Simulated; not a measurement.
# 1T-ZrS2 bilayer (AB) in a perpendicular field, part 3 of 4

Wanted: the out-of-plane response of the 1T-ZrS2 bilayer (AB). A positive field points along +c.

Plane-wave DFT, PBEsol-D3(BJ), built-in PAW (the session's first sound run).

So far, equivalent conductor thickness p/(ε₀AE) (Å): step 8 (response, atoms held) 9.65.

## Step 9: Relaxing in the field, field 0.1 V/Å

This step: plane-wave DFT, PBEsol-D3(BJ), built-in PAW.

Now the atoms may follow the field. A weak field makes forces of meV/Å to tens of meV/Å, so the force tolerance is set well below the usual one.

Contents of input.yaml:

```yaml
crystal:
  lattice:
    - [3.5982807871, 0.0, 0.0]
    - [-1.7991403936, 3.1162025716, 0.0]
    - [0.0, 0.0, 26.6253495419]
  atoms:
    - { symbol: S, position: [0.6666666667, 0.3333333333, 0.3380237313] }
    - { symbol: Zr, position: [0.0, 0.0, 0.3928415696] }
    - { symbol: S, position: [0.3333333333, 0.6666666667, 0.4475208653] }
    - { symbol: S, position: [0.0, 0.0, 0.5524791347] }
    - { symbol: Zr, position: [0.3333333333, 0.6666666667, 0.6071584304] }
    - { symbol: S, position: [0.6666666667, 0.3333333333, 0.6619762687] }
kpoints:
  mp_grid: { grid: [12, 12, 1] }
hamiltonian:
  xc: pbesol
  dispersion: d3bj
scf:
  occupations: { method: fermi_dirac, width: 0.05 }
  convergence: { dr2_threshold: 1.0e-10 }
efield:
  axis: 3
  dipole_correction: true
  ramp_position: 0.97
  ramp_width: 0.06
  amplitude: 0.1
relax:
  f_tol: 0.001
  max_steps: 60
output:
  write_potential: true
  write_density: true
  volumetric_format: npy
```

The run is started by

```console
dft run input.yaml --threads 4 --pin off --max-ram 6144MiB --backend cpu --events-out ev --progress --plain --runs-dir out
```

Numbers of over 12 decimals in the logs are rounded to 6 here.

The program printed:

```text
[...]
Crystal: 6 atoms, lattice volume = 298.549 Å³
Basis set: ecut = 420 eV, 5777 PW (Γ), exchange–correlation on 50×50×360 points (8 copies of the dense FFT grid, shifted against one another)
Bands: 30, of which v1, the nominal top of the filled ones, is band 24 counted from 1 (23 counted from 0)
Symmetry: 6 space group operations
k-points: 19 of 144 (time reversal used)
[...]
SCF iter   1: F=—  HF=-11809.342678 eV  |F-HF|=—  |Δ(HF+E_count)|=         —  Δρ=3.22e-2  dr2=4.72e0  ethr=3.10e-3  p=0.066 e·Å  D=4.03e-2 V/Å  ΔV_dip=-1.07 eV  dr2_dipole=5.82e-4  V_vac-E_F(+/−)=8.06/6.71 eV  ⟨swp⟩=7.4  Hψ=2900  notcnv=0
[...]
SCF iter  17: F=-11807.811449 eV  HF=-11807.811449 eV  |F-HF|=3.09e-11  |Δ(HF+E_count)|=  3.27e-11  Δρ=9.96e-8  dr2=7.16e-11  ethr=1.00e-12  p=0.060 e·Å  D=3.62e-2 V/Å  ΔV_dip=-0.97 eV  dr2_dipole=6.30e-12  V_vac-E_F(+/−)=6.65/5.19 eV  ⟨swp⟩=5.8  Hψ=3116  notcnv=0
SCF 1 converged in 17 iterations: F = -11807.811449 eV  dr2 = 7.16e-11
[...]
relax step   1: F+E_penalty+E_count = -11807.81144861 eV  Δ(F+E_penalty+E_count) = +0.000e0 eV  max|allowed force component| = 3.734e-2 eV/Å  Δτ_max = 0.0000 Å  (17 SCF iters, accepted)
[...]
SCF iter  10: F=-11807.811516 eV  HF=-11807.811516 eV  |F-HF|=6.00e-11  |Δ(HF+E_count)|=  4.18e-11  Δρ=1.64e-7  dr2=8.79e-11  ethr=1.00e-12  p=0.062 e·Å  D=3.77e-2 V/Å  ΔV_dip=-1.00 eV  dr2_dipole=3.87e-12  V_vac-E_F(+/−)=6.63/5.21 eV  ⟨swp⟩=6.0  Hψ=3489  notcnv=0
SCF 2 converged in 10 iterations: F = -11807.811516 eV  dr2 = 8.79e-11
relax step   2: F+E_penalty+E_count = -11807.81151630 eV  Δ(F+E_penalty+E_count) = -6.769e-5 eV  max|allowed force component| = 1.590e-2 eV/Å  Δτ_max = 0.0027 Å  (10 SCF iters, accepted)
SCF iter   1: F=—  HF=-11807.811513 eV  |F-HF|=—  |Δ(HF+E_count)|=         —  Δρ=3.87e-5  dr2=2.05e-5  ethr=4.88e-7  p=0.062 e·Å  D=3.77e-2 V/Å  ΔV_dip=-1.00 eV  dr2_dipole=1.05e-5  V_vac-E_F(+/−)=6.63/5.21 eV  ⟨swp⟩=2.2  Hψ=1070  notcnv=0  defer=13
[...]
SCF iter   9: F=-11807.811533 eV  HF=-11807.811533 eV  |F-HF|=3.64e-12  |Δ(HF+E_count)|=    0.00e0  Δρ=1.72e-7  dr2=6.27e-11  ethr=1.00e-12  p=0.061 e·Å  D=3.73e-2 V/Å  ΔV_dip=-0.99 eV  dr2_dipole=2.03e-14  V_vac-E_F(+/−)=6.63/5.21 eV  ⟨swp⟩=6.0  Hψ=3358  notcnv=0
SCF 3 converged in 9 iterations: F = -11807.811533 eV  dr2 = 6.27e-11
relax step   3: F+E_penalty+E_count = -11807.81153256 eV  Δ(F+E_penalty+E_count) = -1.625e-5 eV  max|allowed force component| = 6.421e-4 eV/Å  Δτ_max = 0.0009 Å  (9 SCF iters, accepted)
[...]
the band table was solved once a step of the walk had ended and its energy, with any forces and stress, was formed, with the checks that follow a solve (2937 applications of the Hamiltonian). They found nothing against the state; the energy, forces and stress were not computed again (output.eigenvalues in the input reference)
SCF converged after 9 iterations
Free energy (F): -11807.811533 eV
[...]
Internal energy: -11807.811494 eV  (E = F + TS)
E sigma→0 (E₀):  -11807.811513 eV
Entropy (-TS):   -0.000039 eV (-0.007 meV/atom)
Fermi energy:    0.086397 eV
Dipole field:    D = 0.037251 V/Å  (p = 0.061459 e·Å, saw-weighted, corrected)
Work function:   not extracted (applied field tilts the vacuum); planar V_es + V_field profile in the machine report
[...]
--- Forces (eV/Å), atoms counted from 1 ---
  atom   1  S      0.00000000     0.00000000    -0.00049547
  atom   2  Zr     0.00000000     0.00000000    -0.00004248
  atom   3  S      0.00000000    -0.00000000     0.00064320
  atom   4  S      0.00000000     0.00000000    -0.00022649
  atom   5  Zr    -0.00000000     0.00000000    -0.00012794
  atom   6  S      0.00000000     0.00000000     0.00025584
  max |Σ_I F_I| component: 6.66e-6 eV/Å
--- Band table (eV; the first three rows and the last of 19) ---
  k-point 0: bands = [... 20 lower, -0.3777, -0.3777, -0.2417, -0.2417, 1.2849, 1.2849, 1.3587, 1.3587, ... 2 higher]
  k-point 1: bands = [... 20 lower, -0.7502, -0.6066, -0.5300, -0.4631, 1.3445, 1.4395, 1.5503, 1.6391, ... 2 higher]
  k-point 2: bands = [... 20 lower, -1.0456, -1.0020, -0.8498, -0.4921, 1.2112, 1.3897, 2.0609, 2.1641, ... 2 higher]
  k-point 18: bands = [... 20 lower, -2.3040, -2.2131, -1.7169, -1.6906, 2.1075, 2.1756, 2.7319, 2.8505, ... 2 higher]
--- Relaxed structure (3 steps of the walk, 3 accepted, 0 SCFs on fresh bases) ---
  F+E_penalty+E_count = -11807.81153256 eV   max|allowed force component| = 6.421e-4 eV/Å
  atoms:
    - { symbol: S, position: [0.666667, 0.333333, 0.337973] }
    - { symbol: Zr, position: [0, 0, 0.392883] }
    - { symbol: S, position: [0.333333, 0.666667, 0.447489] }
    - { symbol: S, position: [0, 0, 0.552459] }
    - { symbol: Zr, position: [0.333333, 0.666667, 0.607228] }
    - { symbol: S, position: [0.666667, 0.333333, 0.661968] }
```

It took 24 s on 4 threads of Arm Neoverse N1, shared host; peak memory 0.6 GiB; 93 s of CPU time.

Hardly anything moved in the relaxation; the energy changed by under 0.2 meV an atom.

This step gave:

```
dipole along the normal : 0.06146 e·Å
```

The relaxation took 3 steps and lowered the energy by 8.4e-5 eV; the largest force on the free atoms ends at 6.4e-4 eV/Å.

The dipole is 0.0615 e·Å, and the gap on the mesh 0.692 eV.

## Step 10: Field on, atoms free, field -0.1 V/Å

The opposite sign, again from the field-free geometry; the difference of the two cancels what relaxes without a field.

Edit input.yaml of step 9 so:

```diff
@@ -25,3 +25,3 @@
   ramp_width: 0.06
-  amplitude: 0.1
+  amplitude: -0.1
 relax:
```

The program printed:

```text
[...]
Crystal: 6 atoms, lattice volume = 298.549 Å³
Basis set: ecut = 420 eV, 5777 PW (Γ), exchange–correlation on 50×50×360 points (8 copies of the dense FFT grid, shifted against one another)
Bands: 30, of which v1, the nominal top of the filled ones, is band 24 counted from 1 (23 counted from 0)
Symmetry: 6 space group operations
k-points: 19 of 144 (time reversal used)
[...]
F+E_penalty+E_count = -11807.81153256 eV   max|allowed force component| = 6.132e-4 eV/Å
  atoms:
    - { symbol: S, position: [0.666667, 0.333333, 0.338032] }
    - { symbol: Zr, position: [0, 0, 0.392773] }
    - { symbol: S, position: [0.333333, 0.666667, 0.447542] }
    - { symbol: S, position: [0, 0, 0.552511] }
    - { symbol: Zr, position: [0.333333, 0.666667, 0.607116] }
    - { symbol: S, position: [0.666667, 0.333333, 0.662027] }
[key lines of the parts left out:]
SCF converged after 9 iterations
Free energy (F): -11807.811533 eV
Fermi energy:    0.086393 eV
Dipole field:    D = -0.037251 V/Å  (p = -0.061459 e·Å, saw-weighted, corrected)
```

Run time: 24 s. Hardware: 4 threads; peak memory 0.59 GiB; 92 s of CPU time.

Hardly anything moved in the relaxation; the energy changed by under 0.2 meV an atom.

This step gave:

| Quantity | Value |
| --- | --- |
| dipole along the normal | -0.06146 e·Å |

The relaxation took 3 steps and lowered the energy by 8.4e-5 eV; the largest force on the free atoms ends at 6.1e-4 eV/Å.

The dipole is -0.0615 e·Å, and the gap on the mesh 0.692 eV.

## Step 11: Response, atoms relaxed

This step: plane-wave DFT, PBEsol-D3(BJ), built-in PAW; response to a field along the normal, atoms relaxed.

The same analysis on the two relaxed runs holds the ionic part too; their mesh is coarser, so small differences from the held value can come from that.

Numbers from this step:

- equivalent conductor thickness p/(ε₀AE): 9.918 Å
- distance between the outer atoms: 8.626 Å

Dipole of the cell against applied field:

| applied field (V/Å) | dipole of the cell (e·Å) |
| --- | --- |
| -0.1000 | -0.0615 |
| 0.1000 | 0.0615 |

Local field over the applied field, running mean. From the potentials at -0.1 and 0.1 V/Å; running mean over 2.5 Å. The local field over applied field by z:

z (Å), local field over applied field and a bar from the least value:
```
      4.5      0.999 ##############################
      5.0      0.998 ##############################
      5.5      0.993 ##############################
      6.0      0.977 #############################
      6.5      0.930 ############################
      7.0      0.809 #########################
      7.5      0.681 #####################
      8.0      0.558 ##################
      8.5      0.458 ###############
      9.0      0.234 #########
      9.5      0.007 ###
     10.0     -0.103 
     10.5     -0.087 #
     11.0     -0.108 
     11.5      0.014 ###
     12.0      0.217 #########
     12.5      0.321 ############
     13.0      0.276 ##########
     13.5      0.277 ##########
     14.0      0.310 ###########
     14.5      0.264 ##########
     15.0      0.059 #####
     15.5     -0.091 
     16.0     -0.096 
     16.5     -0.102 
     17.0     -0.034 ##
     17.5      0.168 #######
     18.0      0.415 ##############
     18.5      0.535 #################
     19.0      0.651 #####################
     19.5      0.772 ########################
     20.0      0.909 ############################
     20.5      0.969 #############################
     21.0      0.990 ##############################
     21.5      0.997 ##############################
     22.0      0.999 ##############################
```

Electrons, planar mean, per unit field. Table of induced electron density by z:

z (Å), induced electron density (e/Å³ per V/Å) and a bar from the least value:
```
      4.5     0.0000 ###############
      5.0     0.0000 ###############
      5.5     0.0000 ###############
      6.0     0.0001 ###############
      6.5     0.0003 ###############
      7.0     0.0009 ###############
      7.5     0.0026 #################
      8.0     0.0057 ###################
      8.5     0.0047 ###################
      9.0    -0.0006 ##############
      9.5    -0.0075 ########
     10.0    -0.0169 
     10.5     0.0008 ###############
     11.0     0.0178 ##############################
     11.5     0.0053 ###################
     12.0     0.0004 ###############
     12.5    -0.0044 ###########
     13.0    -0.0027 ############
     13.5     0.0016 ################
     14.0     0.0047 ###################
     14.5     0.0004 ###############
     15.0    -0.0030 ############
     15.5    -0.0169 
     16.0    -0.0048 ##########
     16.5     0.0125 #########################
     17.0     0.0118 #########################
     17.5     0.0012 ################
     18.0    -0.0029 ############
     18.5    -0.0063 #########
     19.0    -0.0033 ############
     19.5    -0.0012 ##############
     20.0    -0.0004 ##############
     20.5    -0.0001 ###############
     21.0     0.0000 ###############
     21.5     0.0000 ###############
     22.0     0.0000 ###############
```

The induced dipole is that of a conductor 9.92 Å thick.

## Step 12: Same geometry, cutoff 420 eV, functional LDA

This step: plane-wave DFT, LDA, built-in PAW.

The geometry is kept and the functional is LDA; other changes against the main runs: SCF threshold 1.0e-10 → 1.0e-09 eV, k-mesh 18×18×1 → 6×6×1 and no dispersion term, which doesn't act on the electrons.

Edit input.yaml of step 10 so:

```diff
@@ -13,9 +13,8 @@
 kpoints:
-  mp_grid: { grid: [12, 12, 1] }
+  mp_grid: { grid: [6, 6, 1] }
 hamiltonian:
-  xc: pbesol
-  dispersion: d3bj
+  xc: lda
 scf:
   occupations: { method: fermi_dirac, width: 0.05 }
-  convergence: { dr2_threshold: 1.0e-10 }
+  convergence: { dr2_threshold: 1.0e-09 }
 efield:
@@ -25,6 +24,3 @@
   ramp_width: 0.06
-  amplitude: -0.1
-relax:
-  f_tol: 0.001
-  max_steps: 60
+  amplitude: 0.1
 output:
```

The program printed:

```text
[...]
Crystal: 6 atoms, lattice volume = 298.549 Å³
Basis set: ecut = 420 eV, 5777 PW (Γ)
Bands: 30, of which v1, the nominal top of the filled ones, is band 24 counted from 1 (23 counted from 0)
Symmetry: 6 space group operations
k-points: 7 of 36 (time reversal used)
[...]
SCF iter   1: F=—  HF=-11644.006229 eV  |F-HF|=—  |Δ(HF+E_count)|=         —  Δρ=3.28e-2  dr2=4.94e0  ethr=3.10e-3  p=0.066 e·Å  D=4.03e-2 V/Å  ΔV_dip=-1.07 eV  dr2_dipole=6.36e-4  V_vac-E_F(+/−)=8.22/6.87 eV  ⟨swp⟩=7.4  Hψ=1076  notcnv=0
[...]
SCF iter  13: F=-11642.328991 eV  HF=-11642.328991 eV  |F-HF|=6.40e-10  |Δ(HF+E_count)|=  4.75e-10  Δρ=2.83e-7  dr2=7.37e-10  ethr=2.08e-12  p=0.060 e·Å  D=3.64e-2 V/Å  ΔV_dip=-0.97 eV  dr2_dipole=1.02e-11  V_vac-E_F(+/−)=6.82/5.37 eV  ⟨swp⟩=7.0  Hψ=617  notcnv=0
SCF 1 converged in 13 iterations: F = -11642.328991 eV  dr2 = 7.37e-10
[...]
SCF converged after 13 iterations
Free energy (F): -11642.328991 eV
[...]
Internal energy: -11642.328809 eV  (E = F + TS)
E sigma→0 (E₀):  -11642.328900 eV
Entropy (-TS):   -0.000182 eV (-0.030 meV/atom)
Fermi energy:    -0.072363 eV
Dipole field:    D = 0.036451 V/Å  (p = 0.060140 e·Å, saw-weighted, corrected)
Work function:   not extracted (applied field tilts the vacuum); planar V_es + V_field profile in the machine report
[...]
--- Band table (eV; the first three rows and the last of 7) ---
  k-point 0: bands = [... 20 lower, -0.5245, -0.5245, -0.3825, -0.3825, 1.0743, 1.0743, 1.1570, 1.1570, ... 2 higher]
  k-point 1: bands = [... 20 lower, -1.2029, -1.1573, -0.9997, -0.6407, 1.0085, 1.1920, 1.8558, 1.9662, ... 2 higher]
  k-point 2: bands = [... 20 lower, -1.5410, -1.4683, -1.3565, -1.2583, 0.4770, 0.8378, 2.6519, 2.7602, ... 2 higher]
  k-point 6: bands = [... 20 lower, -2.4524, -2.3470, -1.8614, -1.8328, 1.8913, 1.9680, 2.5246, 2.6388, ... 2 higher]
```

Elapsed: 4.2 s, on 4 threads; peak memory 0.51 GiB; 15 s of CPU time.

This step gave:

```yaml
energy_at_zero_smearing: -11642.3289 eV
dipole_along_the_normal: 0.06014 e·Å
```

The dipole is 0.0601 e·Å.

## Step 13: Same geometry, cutoff 420 eV, functional LDA (run 2)

The same run in the opposite field.

Edit input.yaml of step 12 so:

```diff
@@ -24,3 +24,3 @@
   ramp_width: 0.06
-  amplitude: 0.1
+  amplitude: -0.1
 output:
```

The program printed:

```text
[...]
Crystal: 6 atoms, lattice volume = 298.549 Å³
Basis set: ecut = 420 eV, 5777 PW (Γ)
Bands: 30, of which v1, the nominal top of the filled ones, is band 24 counted from 1 (23 counted from 0)
Symmetry: 6 space group operations
k-points: 7 of 36 (time reversal used)
[...]
k-point 0: bands = [... 20 lower, -0.5245, -0.5245, -0.3825, -0.3825, 1.0743, 1.0743, 1.1570, 1.1570, ... 2 higher]
  k-point 1: bands = [... 20 lower, -1.2029, -1.1573, -0.9997, -0.6407, 1.0085, 1.1920, 1.8558, 1.9662, ... 2 higher]
  k-point 2: bands = [... 20 lower, -1.5410, -1.4683, -1.3565, -1.2583, 0.4770, 0.8378, 2.6519, 2.7602, ... 2 higher]
  k-point 6: bands = [... 20 lower, -2.4524, -2.3470, -1.8614, -1.8328, 1.8913, 1.9680, 2.5245, 2.6388, ... 2 higher]
[key lines of the parts left out:]
SCF converged after 13 iterations
Free energy (F): -11642.328991 eV
Fermi energy:    -0.072366 eV
Dipole field:    D = -0.036453 V/Å  (p = -0.060144 e·Å, saw-weighted, corrected)
```

It took 4.2 s on 4 threads; peak memory 0.51 GiB; 15 s of CPU time.

The dipole is -0.0601 e·Å.

## Step 14: Response at this level

This step: plane-wave DFT, LDA, built-in PAW; response to a field along the normal, atoms held.

The two signs of the field give the slope at this level.

This step gave:

| Quantity | Value |
| --- | --- |
| equivalent conductor thickness p/(ε₀AE) | 9.706 Å |
| distance between the outer atoms | 8.625 Å |

The induced dipole is that of a conductor 9.71 Å thick.

## Step 15: Same geometry, cutoff 420 eV, functional PBE

This step: plane-wave DFT, PBE, built-in PAW.

The geometry is kept and the functional is PBE; other changes against the main runs: SCF threshold 1.0e-10 → 1.0e-09 eV, k-mesh 18×18×1 → 6×6×1 and no dispersion term, which doesn't act on the electrons.

Edit input.yaml of step 13 so:

```diff
@@ -15,3 +15,3 @@
 hamiltonian:
-  xc: lda
+  xc: pbe
 scf:
@@ -24,3 +24,3 @@
   ramp_width: 0.06
-  amplitude: -0.1
+  amplitude: 0.1
 output:
```

The program printed:

```text
[...]
Crystal: 6 atoms, lattice volume = 298.549 Å³
Basis set: ecut = 420 eV, 5777 PW (Γ)
Bands: 30, of which v1, the nominal top of the filled ones, is band 24 counted from 1 (23 counted from 0)
Symmetry: 6 space group operations
k-points: 7 of 36 (time reversal used)
[...]
k-point 0: bands = [... 20 lower, -0.3531, -0.3531, -0.2094, -0.2094, 1.3589, 1.3589, 1.4472, 1.4472, ... 2 higher]
  k-point 1: bands = [... 20 lower, -1.0011, -0.9621, -0.8035, -0.4563, 1.2977, 1.4775, 2.1247, 2.2369, ... 2 higher]
  k-point 2: bands = [... 20 lower, -1.3497, -1.2706, -1.1661, -1.0670, 0.7742, 1.1248, 2.9257, 3.0367, ... 2 higher]
  k-point 6: bands = [... 20 lower, -2.2671, -2.1553, -1.6736, -1.6410, 2.1838, 2.2662, 2.8066, 2.9099, ... 2 higher]
[key lines of the parts left out:]
SCF converged after 14 iterations
Free energy (F): -11985.073248 eV
Fermi energy:    0.161026 eV
Dipole field:    D = 0.036130 V/Å  (p = 0.059610 e·Å, saw-weighted, corrected)
```

Elapsed: 4.4 s, on 4 threads; peak memory 0.53 GiB; 16 s of CPU time.

The dipole is 0.0596 e·Å.

## Step 16: Same geometry, cutoff 420 eV, functional PBE (run 2)

The same run in the opposite field.

Edit input.yaml of step 15 so:

```diff
@@ -24,3 +24,3 @@
   ramp_width: 0.06
-  amplitude: 0.1
+  amplitude: -0.1
 output:
```

The program printed:

```text
[...]
Crystal: 6 atoms, lattice volume = 298.549 Å³
Basis set: ecut = 420 eV, 5777 PW (Γ)
Bands: 30, of which v1, the nominal top of the filled ones, is band 24 counted from 1 (23 counted from 0)
Symmetry: 6 space group operations
k-points: 7 of 36 (time reversal used)
[...]
k-point 0: bands = [... 20 lower, -0.3531, -0.3531, -0.2094, -0.2094, 1.3589, 1.3589, 1.4472, 1.4472, ... 2 higher]
  k-point 1: bands = [... 20 lower, -1.0011, -0.9621, -0.8035, -0.4563, 1.2977, 1.4776, 2.1247, 2.2370, ... 2 higher]
  k-point 2: bands = [... 20 lower, -1.3497, -1.2706, -1.1661, -1.0670, 0.7742, 1.1249, 2.9257, 3.0367, ... 2 higher]
  k-point 6: bands = [... 20 lower, -2.2671, -2.1553, -1.6736, -1.6410, 2.1838, 2.2662, 2.8066, 2.9099, ... 2 higher]
[key lines of the parts left out:]
SCF converged after 14 iterations
Free energy (F): -11985.073248 eV
Fermi energy:    0.161029 eV
Dipole field:    D = -0.036136 V/Å  (p = -0.059621 e·Å, saw-weighted, corrected)
```

The job ended after 4.5 s (4 threads; peak memory 0.53 GiB).

The dipole is -0.0596 e·Å.

## Step 17: Response at this level

This step: plane-wave DFT, PBE, built-in PAW; response to a field along the normal, atoms held.

The induced dipole is that of a conductor 9.62 Å thick.

[end of part 3 of 4]

[Logs are printed without paths, hosts, clocks, repeated set-up lines and the standing remarks that a program may print on its own settings, such as how far it seeks lower states.]

[Hosts, paths, dates, database ids (printed as entryN), source tags and the programs' standing remarks are cut or masked in the printed files.]

[Maps of the electrostatic potential energy from the program leave out the sawtooth potential of an applied field or a dipole correction, so their vacuum need not be flat; planar profiles and work functions include it.]
